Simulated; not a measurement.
# VBr3 monolayer in a perpendicular field

Wanted: the out-of-plane response of the VBr3 monolayer. A positive field points along +c.

Method: plane-wave DFT, PBE+U-D3(BJ), built-in PAW.

## 1. The starting structure

The cell holds 8 atoms: 6 Br and 2 V. Its edges and angles: a = 6.757 Å, b = 6.757 Å, c = 37.181 Å, α = 90.0°, β = 90.0°, γ = 120.0°. Vacuum lies along c.

## 2. Relaxation

The starting cell is a guess, so the in-plane lattice and the atoms are relaxed first, with the slab cut off from its images along the normal.

input.yaml reads:

```yaml
crystal:
  lattice:
    - [6.75725, 0.0, 0.0]
    - [-3.378625, 5.8519501597, 0.0]
    - [0.0, 0.0, 37.1813060013]
  atoms:
    - { symbol: Br, position: [0.64, 0.0, 0.4585637739] }
    - { symbol: Br, position: [0.0, 0.64, 0.4585637739] }
    - { symbol: Br, position: [0.36, 0.36, 0.4585637739] }
    - { symbol: V, position: [0.3333333333, 0.6666666667, 0.5], spin: 1.0 }
    - { symbol: V, position: [0.6666666667, 0.3333333333, 0.5], spin: 1.0 }
    - { symbol: Br, position: [0.36, 0.0, 0.5414362261] }
    - { symbol: Br, position: [0.0, 0.36, 0.5414362261] }
    - { symbol: Br, position: [0.64, 0.64, 0.5414362261] }
  periodic: [true, true, false]
magnetization:
  spin_polarized: true
kpoints:
  mp_grid: { grid: [6, 6, 1] }
hamiltonian:
  xc: pbe
  dispersion: d3bj
  hubbard: { sites: [{ species: V, l: d, u_eff: 4.0 }] }
scf:
  occupations: { method: fermi_dirac, width: 0.05 }
  convergence: { dr2_threshold: 1.0e-09 }
relax:
  f_tol: 0.004
  max_steps: 90
  cell: {}
output:
  write_potential: true
  write_density: true
  volumetric_format: npy
```

On the command line:

```console
> dft run input.yaml --threads 4 --pin off --max-ram 12288MiB --backend cpu --events-out ev --progress --plain --runs-dir out
```

Numbers of over 12 decimals in the logs are rounded to 6 here.

Log:

```text
Warning: relax.cell: scf.convergence.dr2_threshold = 1e-9 eV is looser than the 4.67506632932e-10 eV advised for a relaxation that steers and ends on the stress (1e-10 eV for each atom of the cell: 8, times the square of relax.cell.stress_2d_tol = 0.05 N/m over 13.1 Å (the atoms' height at the walk's start and 5 Å past either face), 3.822e-2 GPa, over a crystal's default 0.05). What an SCF threshold leaves in a stress goes as its square root, and in the free energy as the threshold itself, and one threshold admits the most on a small cell: [figures from the program's tests cut] Set scf.convergence.dr2_threshold to 4.67506632932e-10 eV or tighter. [rest of the remark cut]
Br: projections on atomic orbitals take those of the free atom [Ar 3d10] 4s2 4p5, of charge +0.00 (hamiltonian.pseudopotentials.projection_atoms); the dataset's partial waves leave at most 2.8e-6 of an orbital's norm unspanned inside its sphere
V: projections on atomic orbitals take those of the free atom [Ne] 3s2 3p6 3d3 4s2, of charge +0.00 (hamiltonian.pseudopotentials.projection_atoms); the dataset's partial waves leave at most 5.8e-7 of an orbital's norm unspanned inside its sphere
Engine: dft, aarch64-unknown-linux-gnu
Pseudopotentials: kind: paw
Pseudopotential: Br, paw, valence charge 7, recommended cutoff 420 eV (normal), Br.paw
Pseudopotential: V, paw, valence charge 13, recommended cutoff 420 eV (normal), V.paw
Functional definition: PBE
  parameter kappa = 0.804
  parameter beta = 0.066725
  exchange = pbe_x(kappa = kappa, mu = beta*pi^2/3)
  correlation = pbe_c(beta = beta)
Crystal: 8 atoms, lattice volume = 1470.264 Å³
Basis set: ecut = 420 eV, 28769 PW (Γ), exchange–correlation on 96×96×500 points (8 copies of the dense FFT grid, shifted against one another)
Bands: 43, of which v1, the nominal top of the filled ones, is band 34 counted from 1 (33 counted from 0)
Symmetry: 12 space group operations
Space group: P-31m (ITA 162), of the structure as read, at distance tolerance 1.1e-4 Å
Magnetic group: BNS 162.73 (UNI 1303), of the structure as read, at distance tolerance 1.1e-4 Å
k-points: 7 of 36
Non-local potential: Br, projectors of the file, l = 0: 2, l = 1: 2, l = 2: 2
Non-local potential: V, projectors of the file, l = 0: 3, l = 1: 2, l = 2: 3, l = 3: 1
PAW form: soft (Blöchl's): semilocal exchange-correlation on the pseudo side does not see the compensation charge
PAW one-centre angular grid: Br, 110 points (default); XC on 64 Gauss nodes
PAW one-centre angular grid: V, 590 points (default); XC on 64 Gauss nodes
Initial density: superposition of atomic densities (neutral atoms: chi_scale 0, normalization atom)
Starting moments: Σ|m| = 2 μB on 2 of 8 sites
Initial wavefunctions: pseudopotential atomic-orbital guess
Functional: x = pbe(κ = 0.804, μ = 0.219515), c = pbe(β = 0.066725)
SCF iter   1: F=—  HF=-22523.887841 eV  |F-HF|=—  |Δ(HF+E_count)|=         —  Δρ=1.69e-2 (↑8.54e-3 ↓1.69e-2)  dr2=4.14e0  dr2_m=1.73e0  M=4.000 μB ∫|m|=4.405 μB  β_m=1.00  ethr=3.10e-3  ⟨swp⟩=15.1  Hψ=3318  notcnv=0
preconditioner: auto → none  [metal: Δε(μ)=0.030 eV  Ē_g=5.107 eV  σ=0.050 eV  W_gap=0.15  n_scr=108 (ndim 8)  ℏωp=6.1 eV  f_vac=0.803  D(μ)=13.94/eV (n_scr^D=68)  sad-step TF]
SCF iter   2: F=—  HF=-22524.611208 eV  |F-HF|=—  |Δ(HF+E_count)|=   7.23e-1  Δρ=6.16e-3 (↑6.16e-3 ↓3.74e-3)  dr2=4.85e-1  dr2_m=2.07e-1  M=4.000 μB ∫|m|=5.526 μB  β_m=1.00  ethr=3.10e-3  ⟨swp⟩=3.0  Hψ=1367  notcnv=0  defer=7
SCF iter   3: F=—  HF=-22525.340688 eV  |F-HF|=—  |Δ(HF+E_count)|=   7.29e-1  Δρ=3.30e-3 (↑3.30e-3 ↓2.09e-3)  dr2=1.48e-1  dr2_m=2.16e-2  M=4.000 μB ∫|m|=5.865 μB  β_m=1.00  ethr=7.13e-4  ⟨swp⟩=3.1  Hψ=1141  notcnv=0  defer=14
SCF iter   4: F=—  HF=-22525.926033 eV  |F-HF|=—  |Δ(HF+E_count)|=   5.85e-1  Δρ=1.92e-3 (↑1.92e-3 ↓1.04e-3)  dr2=3.03e-2  dr2_m=8.73e-3  M=4.000 μB ∫|m|=6.087 μB  β_m=1.00  ethr=2.17e-4  ⟨swp⟩=3.0  Hψ=1232  notcnv=0  defer=14
SCF iter   5: F=—  HF=-22526.300289 eV  |F-HF|=—  |Δ(HF+E_count)|=   3.74e-1  Δρ=1.26e-3 (↑1.26e-3 ↓4.11e-4)  dr2=1.76e-2  dr2_m=6.16e-3  M=4.000 μB ∫|m|=6.306 μB  β_m=1.00  ethr=4.45e-5  ⟨swp⟩=2.4  Hψ=1318  notcnv=0  defer=14
SCF iter   6: F=—  HF=-22526.514393 eV  |F-HF|=—  |Δ(HF+E_count)|=   2.14e-1  Δρ=4.99e-4 (↑4.99e-4 ↓2.47e-4)  dr2=2.06e-3  dr2_m=5.56e-4  M=4.000 μB ∫|m|=6.359 μB  β_m=1.00  ethr=2.59e-5  ⟨swp⟩=2.9  Hψ=1145  notcnv=0  defer=14
SCF iter   7: F=—  HF=-22526.639728 eV  |F-HF|=—  |Δ(HF+E_count)|=   1.25e-1  Δρ=6.72e-4 (↑6.72e-4 ↓1.06e-4)  dr2=7.80e-3  dr2_m=1.93e-3  M=4.000 μB ∫|m|=6.472 μB  β_m=1.00  ethr=3.02e-6  ⟨swp⟩=2.7  Hψ=1324  notcnv=0  defer=14
SCF iter   8: F=—  HF=-22526.709367 eV  |F-HF|=—  |Δ(HF+E_count)|=   6.96e-2  Δρ=3.64e-4 (↑3.64e-4 ↓6.05e-5)  dr2=2.50e-3  dr2_m=3.99e-4  M=4.000 μB ∫|m|=6.516 μB  β_m=1.00  ethr=3.02e-6  ⟨swp⟩=2.0  Hψ=1169  notcnv=0  defer=14
SCF iter   9: F=—  HF=-22526.751930 eV  |F-HF|=—  |Δ(HF+E_count)|=   4.26e-2  Δρ=5.25e-4 (↑5.25e-4 ↓2.48e-4)  dr2=1.19e-2  dr2_m=4.01e-4  M=4.000 μB ∫|m|=6.472 μB  β_m=0.30  ethr=3.02e-6  ⟨swp⟩=2.3  Hψ=1207  notcnv=0  defer=14
Mixer restart at iter 9: flushing history
spin-set hold released at iteration 9 (site moments contracting): the magnetisation degrees of freedom join the quasi-Newton model from the next iteration; the mixer history was flushed
SCF iter  10: F=—  HF=-22526.778358 eV  |F-HF|=—  |Δ(HF+E_count)|=   2.64e-2  Δρ=1.14e-3 (↑1.14e-3 ↓1.83e-4)  dr2=3.86e-2  dr2_m=4.04e-3  M=4.000 μB ∫|m|=6.657 μB  β_m=0.38  ethr=3.02e-6  ⟨swp⟩=3.1  Hψ=1394  notcnv=0  defer=14
SCF iter  11: F=—  HF=-22526.805279 eV  |F-HF|=—  |Δ(HF+E_count)|=   2.69e-2  Δρ=1.46e-3 (↑1.46e-3 ↓4.78e-4)  dr2=1.04e-1  dr2_m=3.43e-3  M=4.000 μB ∫|m|=6.426 μB  β_m=0.11  ethr=3.02e-6  ⟨swp⟩=3.4  Hψ=1547  notcnv=0  defer=14
Mixer restart at iter 11: flushing history
SCF iter  12: F=—  HF=-22530.816378 eV  |F-HF|=—  |Δ(HF+E_count)|=         —  Δρ=1.41e-2 (↑1.41e-2 ↓1.85e-3)  dr2=8.54e-1  dr2_m=7.24e-1  M=4.000 μB ∫|m|=5.363 μB  β_m=1.00  ethr=3.02e-6  ⟨swp⟩=3.1  Hψ=1411  notcnv=0  defer=20
Mixer restart at iter 12: flushing history
SCF iter  13: F=—  HF=-22527.737332 eV  |F-HF|=—  |Δ(HF+E_count)|=    3.08e0  Δρ=5.21e-3 (↑5.21e-3 ↓2.55e-3)  dr2=1.39e0  dr2_m=3.59e-2  M=4.000 μB ∫|m|=5.564 μB  β_m=0.31  ethr=7.35e-5  ⟨swp⟩=4.5  Hψ=1860  notcnv=0  defer=20
SCF iter  14: F=—  HF=-22527.748697 eV  |F-HF|=—  |Δ(HF+E_count)|=   1.14e-2  Δρ=4.61e-3 (↑4.61e-3 ↓2.16e-3)  dr2=1.28e0  dr2_m=2.49e-2  M=4.000 μB ∫|m|=5.052 μB  β_m=0.23  ethr=7.35e-5  ⟨swp⟩=4.5  Hψ=1738  notcnv=0  defer=36
[...]
SCF iter  21: F=—  HF=-22527.917641 eV  |F-HF|=—  |Δ(HF+E_count)|=   1.95e-7  Δρ=6.79e-7 (↑5.03e-7 ↓6.79e-7)  dr2=2.30e-9  dr2_m=3.57e-9  M=4.000 μB ∫|m|=4.901 μB  β_m=0.83  ethr=9.78e-10  ⟨swp⟩=2.7  Hψ=1061  notcnv=0  defer=38
iter 22 met the thresholds in force, and the SCF goes on: an eigenvalue changes by 0.06 meV, over its tolerance of 0.05 meV (output.eigenvalues, Limitations)
SCF iter  22: F=-22527.917641 eV  HF=-22527.917641 eV  |F-HF|=7.79e-10  |Δ(HF+E_count)|=   7.77e-9  Δρ=2.31e-7 (↑2.31e-7 ↓1.17e-7)  dr2=6.74e-10  dr2_m=2.69e-10  M=4.000 μB ∫|m|=4.901 μB  β_m=0.83  ethr=1.47e-12  ⟨swp⟩=4.5  Hψ=1867  notcnv=0
iter 23 met the thresholds in force, and the SCF goes on: an eigenvalue changes by 0.07 meV, over its tolerance of 0.05 meV (output.eigenvalues, Limitations)
SCF iter  23: F=-22527.917641 eV  HF=-22527.917641 eV  |F-HF|=2.76e-10  |Δ(HF+E_count)|=   1.41e-9  Δρ=9.58e-8 (↑9.58e-8 ↓4.30e-8)  dr2=2.12e-10  dr2_m=3.05e-11  M=4.000 μB ∫|m|=4.901 μB  β_m=1.00  ethr=1.00e-12  ⟨swp⟩=1.5  Hψ=1742  notcnv=0
Mixer restart at iter 23: flushing history
SCF iter  24: F=-22527.917641 eV  HF=-22527.917641 eV  |F-HF|=3.87e-9  |Δ(HF+E_count)|=  7.24e-10  Δρ=2.66e-7 (↑2.66e-7 ↓1.55e-7)  dr2=4.26e-9  dr2_m=4.36e-11  M=4.000 μB ∫|m|=4.901 μB  β_m=1.00  ethr=1.00e-12  ⟨swp⟩=2.8  Hψ=1191  notcnv=0  defer=38  κ⁻¹=1.0e0(r=1)
SCF iter  25: F=-22527.917641 eV  HF=-22527.917641 eV  |F-HF|=1.02e-10  |Δ(HF+E_count)|=  6.29e-10  Δρ=3.18e-8 (↑3.18e-8 ↓1.12e-8)  dr2=4.13e-11  dr2_m=2.84e-12  M=4.000 μB ∫|m|=4.901 μB  ethr=1.00e-12  ⟨swp⟩=1.1  Hψ=1859  notcnv=0
SCF 1 converged in 25 iterations: F = -22527.917641 eV  dr2 = 4.13e-11
Symmetry: 2 space group operations
k-points: 13 of 36 (time reversal used)
Initial density: read from a saved state, or passed on in memory by an earlier SCF of this step, an earlier step, the calling program or the single point that the run made first
Initial wavefunctions: those read from a saved state, or passed on in memory by an earlier step or the calling program
iter 1 solved again at ethr=1.00e-12 eV; its pass at ethr=1.47e-6 eV (dr2=4.12e-11 eV) is discarded
SCF iter   1: F=—  HF=-22527.917641 eV  |F-HF|=—  |Δ(HF+E_count)|=         —  Δρ=3.18e-8 (↑3.18e-8 ↓1.12e-8)  dr2=4.14e-11  dr2_m=2.82e-12  M=4.000 μB ∫|m|=4.901 μB  ethr=1.00e-12  ⟨swp⟩=1.4  Hψ=6601  notcnv=0
spin=Collinear: Resta preconditioning applied to the charge; magnetization (m = ρ↑ − ρ↓) channel mixes plain (no charge-response kernel on spin).
SCF iter   2: F=—  HF=-22527.917639 eV  |F-HF|=—  |Δ(HF+E_count)|=   2.43e-6  Δρ=8.03e-6 (↑8.03e-6 ↓4.71e-6)  dr2=1.60e-6  dr2_m=1.64e-7  M=4.000 μB ∫|m|=4.901 μB  ethr=1.47e-6  ⟨swp⟩=1.0  Hψ=3656  notcnv=0
SCF iter   3: F=—  HF=-22527.917641 eV  |F-HF|=—  |Δ(HF+E_count)|=   2.07e-6  Δρ=1.36e-6 (↑1.36e-6 ↓1.07e-6)  dr2=1.06e-7  dr2_m=3.84e-9  M=4.000 μB ∫|m|=4.901 μB  ethr=4.48e-9  ⟨swp⟩=1.0  Hψ=2400  notcnv=0
SCF iter   4: F=—  HF=-22527.917641 eV  |F-HF|=—  |Δ(HF+E_count)|=   3.61e-7  Δρ=1.06e-7 (↑1.06e-7 ↓8.20e-8)  dr2=2.73e-9  dr2_m=4.76e-12  M=4.000 μB ∫|m|=4.901 μB  ethr=2.01e-10  ⟨swp⟩=1.0  Hψ=2341  notcnv=0
SCF iter   5: F=-22527.917641 eV  HF=-22527.917641 eV  |F-HF|=3.64e-11  |Δ(HF+E_count)|=  4.84e-10  Δρ=1.96e-8 (↑1.96e-8 ↓1.29e-8)  dr2=4.14e-11  dr2_m=3.66e-13  M=4.000 μB ∫|m|=4.901 μB  ethr=1.47e-12  ⟨swp⟩=1.1  Hψ=2343  notcnv=0
a single-point calculation of the run's input, under the relaxation's own `scf.mixing.negative_modes` where the relaxation goes by `scf.lower_state_search: light` itself or types `scf.max_iter`, was made at the relaxed geometry, from the atoms, in 30 SCF iterations in all. It converged -0.0 meV from the relaxation's final energy, with moments (-0.05, -0.05, -0.05, 1.93, 1.93, -0.05, -0.05, -0.05 Bohr magnetons, atom by atom), which does not count as lower, and the relaxation's result stands. No further magnetic order was relaxed to its end, and one can end lower (see `relax.adjacent_minimum`).
SCF converged after 6 iterations
Magnetization: 4.0000 μB (36.0000 up, 32.0000 down)
Absolute magnetization: 4.8931 μB (∫|ρ↑−ρ↓|, with the PAW one-centre terms)
Spin contamination: 0.0979 ħ² per cell (⟨S²⟩ above its minimum at these occupations)
Per-site moments (μB) at R_I (Å): [(-0.051950, 1.060926), (-0.051950, 1.060926), (-0.051950, 1.060926), (1.929335, 1.060926), (1.929335, 1.060926), (-0.051950, 1.060926), (-0.051950, 1.060926), (-0.051950, 1.060926)]
Free energy (F): -22527.917641 eV
Harris-Foulkes:  -22527.917641 eV  (|F-HF|=1.71e-10)
Internal energy: -22527.917641 eV  (E = F + TS)
E sigma→0 (E₀):  -22527.917641 eV
Entropy (-TS):   -0.000000 eV (-0.000 meV/atom)
Fermi energy:    -5.942336 eV
--- Per-component energies (eV) ---
  E_band       = -1415.783553
  E_kinetic    = 1460.513648
  E_local      = -95179.569081  (includes V_loc(G=0)·N_el)
  E_nonlocal   = 334.740356
  E_hartree    = 46691.389125
  E_xc         = -1842.370878
  E_vxc        = -944.509466  (∫ρ·V_xc dr)
  E_hubbard    = 4.185654  (on-site DFT+U / exact-exchange correction)
  E_vhub       = -5.157977  (the Hubbard potential's part of the band-sum identity)
  E_paw        = -15706.288147  (= ΣΔE_a)
  E_vpaw       = -464.578242  (= ΣTr[D̂ρ^β])
  E_aug_tail   = 0.000512  (compensation charges beyond the density's cutoff)
  E_ewald      = 41711.063972
  E_disp       = -1.582800  (pairwise vdW)
  E_smearing   = -0.000000  (= −TS)
  E_closure    = -0.000000  (closes the sum)
  Σ components = -22527.917641   (vs F -22527.917641, Δ=0.00e0)
--- Forces (eV/Å), atoms counted from 1 ---
  atom   1  Br    -0.00190708    -0.00000000    -0.00023161
  atom   2  Br     0.00095354    -0.00165158    -0.00023161
  atom   3  Br     0.00095354     0.00165158    -0.00023161
  atom   4  V      0.00000000    -0.00000000     0.00000000
  atom   5  V     -0.00000000     0.00000000     0.00000000
  atom   6  Br     0.00190708    -0.00000000     0.00023161
  atom   7  Br    -0.00095354     0.00165158     0.00023161
  atom   8  Br    -0.00095354    -0.00165158     0.00023161
  max |Σ_I F_I| component: 1.30e-18 eV/Å
--- 2D stress c σ (N/m, compression-positive) ---
       -0.000702      -0.000000      -0.000000
       -0.000000      -0.000702       0.000000
       -0.000000       0.000000      -0.000000
  P = ½ c Tr σ = -0.0007 N/m
--- Band table (eV; the first three rows and the last of 14) ---
  k-point 0 ↑: bands = [... 30 lower, -7.8365, -7.6406, -7.1912, -7.1912, -6.9073, -6.9073, -5.0596, -4.9577, ... 5 higher]
  k-point 1 ↑: bands = [... 30 lower, -7.7910, -7.5102, -7.2673, -7.1966, -7.1289, -6.8958, -5.0246, -4.9269, ... 5 higher]
  k-point 2 ↑: bands = [... 30 lower, -7.7062, -7.4669, -7.3939, -7.3041, -7.1779, -6.8903, -4.9788, -4.8824, ... 5 higher]
  k-point 6 ↓: bands = [... 30 lower, -7.2766, -7.2766, -3.7959, -3.7959, -3.1285, -2.9371, -2.9371, -2.9217, ... 5 higher]
  the weakly bound empty levels are not read free of the cell's end (hubbard_term)
--- Relaxed structure (6 steps of the walk, 6 accepted, 1 SCFs on fresh bases) ---
  F+E_penalty+E_count = -22527.91764127 eV   max|allowed force component| = 1.907e-3 eV/Å   (the final SCF, on the basis selected at the relaxed cell)
  cell:  # Å, volume = 1347.8104 Å³
    - [6.469739, 0, 0]
    - [-3.234870, 5.602958, 0]
    - [0, 0, 37.1813060013]
  atoms:
    - { symbol: Br, position: [0.653589, -2.223263307913773e-19, 0.460662] }
    - { symbol: Br, position: [-5.551115123125783e-17, 0.653589, 0.460662] }
    - { symbol: Br, position: [0.346411, 0.346411, 0.460662] }
    - { symbol: V, position: [0.333333, 0.666667, 0.500000] }
    - { symbol: V, position: [0.666667, 0.333333, 0.500000] }
    - { symbol: Br, position: [0.346411, -2.223263307913773e-19, 0.539338] }
    - { symbol: Br, position: [1.1102230246251565e-16, 0.346411, 0.539338] }
    - { symbol: Br, position: [0.653589, 0.653589, 0.539338] }
```

The job ended after 6.8 min (4 threads of Arm Neoverse V1, shared host; peak memory 4.5 GiB; 27 min of CPU time).

Step by step:

```
step  energy less that of the first step (eV)  largest force component (eV/Å)  volume (Å³)
   1                                   0.0000                          0.5974      1470.26
   2                                  -0.1976                          0.4233      1434.81
   3                                  -0.3291                          0.0295      1402.89
   4                                  -0.3608                          0.0367      1363.26
   5                                  -0.3646                          0.0045      1348.11
   6                                  -0.3646                          0.0021      1347.81
  7*                                  -0.3622                          0.0019      1347.81
  7*                                  -0.3622                          0.0019      1347.81
```

Relaxation steps marked * repeat the geometry before them on a plane-wave basis chosen anew for their cell, so energy and pressure can jump there.

```
cell as run  before  after  change
      a (Å)   6.757  6.470  -4.3 %
      b (Å)   6.757  6.470  -4.3 %
```

The atoms that moved most (Å, along periodic axes as changes of fractional coordinates times the final cell, across vacuum about the mean position):

```
atom      dx      dy      dz  length
 Br6  -0.088   0.000  -0.078   0.118
 Br7   0.044  -0.076  -0.078   0.118
 Br8   0.044   0.076  -0.078   0.118
 Br1   0.088   0.000   0.078   0.118
 Br3  -0.044  -0.076   0.078   0.118
 Br2  -0.044   0.076   0.078   0.118
```

Numbers from this step:

- total moment: 4.000 μB
- site moments: -0.05195, -0.05195, -0.05195, 1.929, 1.929, -0.05195, -0.05195, -0.05195 μB
- gap on the k-mesh: 1.829 eV

Site moment by atom:

```
atom  site moment (μB)
 Br1             -0.05
 Br2             -0.05
 Br3             -0.05
  V4              1.93
  V5              1.93
 Br6             -0.05
 Br7             -0.05
 Br8             -0.05
```

The lattice constant a goes from 6.757 to 6.470 Å.

(Part 1 of 5 ends here.)

[Logs are printed without paths, hosts, clocks, repeated set-up lines and the standing remarks that a program may print on its own settings, such as how far it seeks lower states.]

[Hosts, paths, dates, database ids (printed as entryN), source tags and the programs' standing remarks are cut or masked in the printed files.]

[Maps of the electrostatic potential energy from the program leave out the sawtooth potential of an applied field or a dipole correction, so their vacuum need not be flat; planar profiles and work functions include it.]
